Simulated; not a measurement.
# Twisted graphene bilayer, 27.80° (52 atoms): taking the cell apart: runs compared

How much energy holds the two parts of twisted graphene bilayer, 27.80° (52 atoms) together, and how does it fall off with distance?

Computed with an electronic-structure code: Kohn-Sham DFT, PBE+D4, PAW (set soft_2), plane waves.

## (1) The cell as built

The cell holds 52 atoms: 52 C. Its edges and angles: a = 8.870 Å, b = 8.870 Å, c = 17.430 Å, α = 90.0°, β = 90.0°, γ = 120.0°. It derives from C (graphene). Graphene (a = 2.46 Å) under graphene (a = 2.46 Å), bilayer, commensurate cell of 13 unit cells a layer, twist 27.80 deg; facing planes 3.43 Å apart as built; 14 Å of vacuum; minimised with a classical potential. Regions: layer 1, 26 atoms (26 C); layer 2, 26 atoms (26 C). Vacuum lies along c.

## (2) The reference run

The reference is a single point at the end of the relaxation.

The parts (lower: layer 1 and upper: layer 2) keep their atoms where they stand in it, and shifted cells move the upper part rigidly.

Its input, with most atom lines left out:

```yaml
crystal:
  lattice:
    - [8.8697, 0.0, 0.0]
    - [-4.43485, 7.68139, 0.0]
    - [0.0, 0.0, 17.43]
  atoms:
    - { symbol: C, position: [0.12821, 0.17949, 0.40246] }
    - { symbol: C, position: [0.17949, 0.05128, 0.40246] }
    - { symbol: C, position: [0.20513, 0.48718, 0.40247] }
    - { symbol: C, position: [0.25641, 0.35897, 0.40249] }
    - { symbol: C, position: [0.28205, 0.79487, 0.40247] }
    - { symbol: C, position: [0.33333, 0.66667, 0.40244] }
    - { symbol: C, position: [0.35897, 0.10256, 0.40249] }
    [... atom lines 8 to 52 left out ...]
kpoints:
  mp_grid: { grid: [3, 3, 1] }
hamiltonian:
  xc: pbe
  dispersion: d4
scf:
  occupations: { method: fermi_dirac, width: 0.025 }
output:
  forces: true
  populations: true
  dos:
    method: { smearing: { sigma: 0.1 } }
    de: 0.1
    projected:
      site_lists:
        C: [C]
        layer_1: [0, 1, 2, 3, 4, 5, 6, 7, 8, 9, 10, 11, 12, 13, 14, 15, 16, 17, 18, 19, 20, 21, 22, 23, 24, 25]
        layer_2: [26, 27, 28, 29, 30, 31, 32, 33, 34, 35, 36, 37, 38, 39, 40, 41, 42, 43, 44, 45, 46, 47, 48, 49, 50, 51]
  eigenvalues: true
  write_density: true
  write_potential: true
  volumetric_format: npy
  elf: true
```

```
free energy per atom   : -251.0703 eV/atom
r.m.s. force component : 0.0079 eV/Å
```

No gap is quoted, since levels at the Fermi energy are partly filled.

## (3) The runs

Each row is one run, on 4 threads of Arm Neoverse V2, shared host. The free energy is the program's total, comparable only between runs with the same functional, potentials and atoms, or as a whole against its parts.

```csv
run,atoms,outcome,"ionic steps, all passes",free energy (eV),time,host memory (GiB)
Single point at the start,52,converged,-,-13055.655,12 s,2.3
Relaxation,52,converged,2,-13055.655,20 s,2.3
Single point at the relaxed geometry,52,converged,-,-13055.655,28 s,2.4
The lower part alone,26,converged,-,-6527.183,8.7 s,1.5
The upper part alone,26,converged,-,-6527.183,8.7 s,1.5
Upper part moved by +0.3 Å,52,converged,-,-13055.529,16 s,2.4
Upper part moved by -0.3 Å,52,converged,-,-13055.327,16 s,2.4
Upper part moved by +0.8 Å,52,converged,-,-13055.135,16 s,2.4
Upper part moved by +1.6 Å,52,converged,-,-13054.697,15 s,2.4
```

In some runs the program notes that positions were snapped to a detected symmetry, the exchange-correlation potential is rough where the density is thin and the atoms just miss a symmetry operation.

## (4) Interaction energy

Whole cell less its two parts, each frozen at the geometry of the whole and solved in the same cell with the same functional, so that energy zeros cancel. The upper part is 'layer 2' and the lower part 'layer 1'. The nearest atoms of the two parts stand 3.40 Å apart. The face is 68.13 Å².

```csv
functional,interaction energy (eV),"of it, the added dispersion term (eV)",per area (meV/Å²),per area (J/m²),per atom of the upper part (meV)
PBE+D4,-1.290,-1.658,-18.9,-0.30,-49.6
```

## (5) Energy against separation

The upper part is moved rigidly along the normal from its place in the reference.

```csv
shift (Å),energy change (eV),per area (meV/Å²),share of the binding lost (%)
-0.3,0.328,4.81,-
+0.0,0.000,0.00,-
+0.3,0.125,1.84,10
+0.8,0.520,7.63,40
+1.6,0.958,14.06,74
```

## (6) Levels of whole and parts

```csv
cell,level spacing (eV),"vacuum level at the upper face, over the highest filled level, or over E_F where no gap is given (eV)",moment (μB)
whole,-,4.28,no spin
lower part,-,4.22,no spin
upper part,-,4.22,no spin
```

A dash marks a cell without a clear gap, or without a flat potential in the vacuum.

## (7) Findings

The parts bind with 18.9 meV/Å² (1.29 eV for the cell) at the level PBE+D4, the size of van der Waals binding between sheets. The added dispersion term contributes -1.658 eV, the functional itself 0.368 eV. The curvature over ±0.3 Å is 1.2×10²⁰ N/m³, and the energy rises faster on the near side. At +1.6 Å, 74 % of the binding is lost; the shift also narrows the vacuum to the periodic image.

Caveats: The parts are frozen, so the energy of their deformation isn't counted. No correction is made for dipoles across the vacuum, and the parts also feel their periodic images through it.

The DFT runs together took 2.3 min of wall time.

[Logs are printed without paths, hosts, clocks, repeated set-up lines and the standing remarks that a program may print on its own settings, such as how far it seeks lower states.]

[Hosts, paths, dates, database ids (printed as entryN), source tags and the programs' standing remarks are cut or masked in the printed files.]
